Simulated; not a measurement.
The system is linear Al chain, OH placed at the side, top site.

The cell holds 16 atoms: 14 Al, 1 O and 1 H. Its edges and angles: a = 7.500 Å, b = 7.500 Å, c = 33.813 Å, α = 90.0°, β = 90.0°, γ = 90.0°. Regions: held atoms, 7 atoms (7 Al); free atoms, 9 atoms (7 Al, 1 O and 1 H). Vacuum lies along a. The structure's axis is c.

```xyz
16
Lattice="7.5000 0.0000 0.0000 0.0000 7.5000 0.0000 0.0000 0.0000 33.8127" Properties=species:S:1:pos:R:3
Al    3.7500    3.7500    0.0000
Al    3.7500    3.7500    2.4152
Al    3.7500    3.7500    4.8304
Al    3.7500    3.7500    7.2456
Al    3.7500    3.0368    9.6228
Al    3.7500    3.9583   11.9705
Al    3.7500    3.5663   14.4400
Al    3.7500    4.3852   16.9537
Al    3.7500    3.3807   19.4313
Al    3.7500    4.3123   21.7730
Al    3.7500    3.2465   24.0674
Al    3.7500    3.7500   26.5671
Al    3.7500    3.7500   28.9823
Al    3.7500    3.7500   31.3975
O     3.7500    6.1236   16.9441
H     3.7500    6.6092   17.7806
```

Level of theory: DFT PBE, plane waves, PAW; transmission of a junction in a chain. Run with cutoff 420 eV, 1×1×4 k-mesh, Fermi-Dirac occupations, smearing width 0.05 eV, collinear spin, defect OH placed at the side, top site, PAW set soft 2, starting moments on Al, summing to -0.13 μB. The run is spin-polarised. The program calls the step of the lead's Hamiltonian too large. The largest term of its error estimate for the conductance is 1511 %.

**Question.** Give the transmission against energy at this level of theory.

Where no state propagates through the middle region, electrons only tunnel, and the transmission drops by orders of magnitude. The transmission at the Fermi level comes to 0.00323 (spin up) and 1.2e-4 (spin down). At the computed energies it stays below 0.01 (spin up) from -0.25 to 0.065 eV.

The transmission by energy, zero at the Fermi level:

```
energy (eV)  spin up  spin down
     -2.000    0.742      0.710
     -1.895    0.756      0.814
     -1.790    0.776      0.924
     -1.720    0.794      0.953
     -1.685    0.805      0.941
     -1.615    0.833      0.865
     -1.510    0.889      0.681
     -1.475    0.900      0.619
     -1.405        0      0.514
     -1.300        0      0.406
     -1.195        0      0.349
     -1.090        0      0.300
     -0.985        0          0
     -0.915        0          0
     -0.810        0          0
     -0.705  9.0e-10          0
     -0.600   8.4e-6          0
     -0.530    0.201          0
     -0.495  0.00307          0
     -0.390   0.0193          0
     -0.320    0.334          0
     -0.285   0.0969          0
     -0.215  0.00231          0
     -0.110  0.00153          0
     -0.005  0.00304     4.6e-5
      0.100   0.0112     0.0112
      0.205   0.0869      0.124
      0.310    0.822      0.514
      0.380     1.26      0.706
      0.415     1.18      0.769
      0.485     1.06      0.855
      0.590    0.772      0.985
      0.695    0.594       1.09
      0.800    0.706       1.08
      0.905     1.01       1.08
      1.010     1.19       1.07
      1.115     1.14       1.62
      1.185     1.10       1.69
      1.290     1.14       1.57
      1.395     1.35       1.56
      1.500     1.66       1.66
      1.605     1.85       1.83
      1.710     1.87       2.01
      1.815     1.84       2.11
      1.850     1.84       2.12
      1.885     1.84       2.10
```

Run time: 79 s on 4 threads of Arm Neoverse V1, shared host (SCF, transmission and DOS, PBE, spin-polarised, Al14HO, 16 atoms, k-mesh 1×1×4, cutoff 420 eV).

[Logs are printed without paths, hosts, clocks, repeated set-up lines and the standing remarks that a program may print on its own settings, such as how far it seeks lower states.]

[Hosts, paths, dates, database ids (printed as entryN), source tags and the programs' standing remarks are cut or masked in the printed files.]
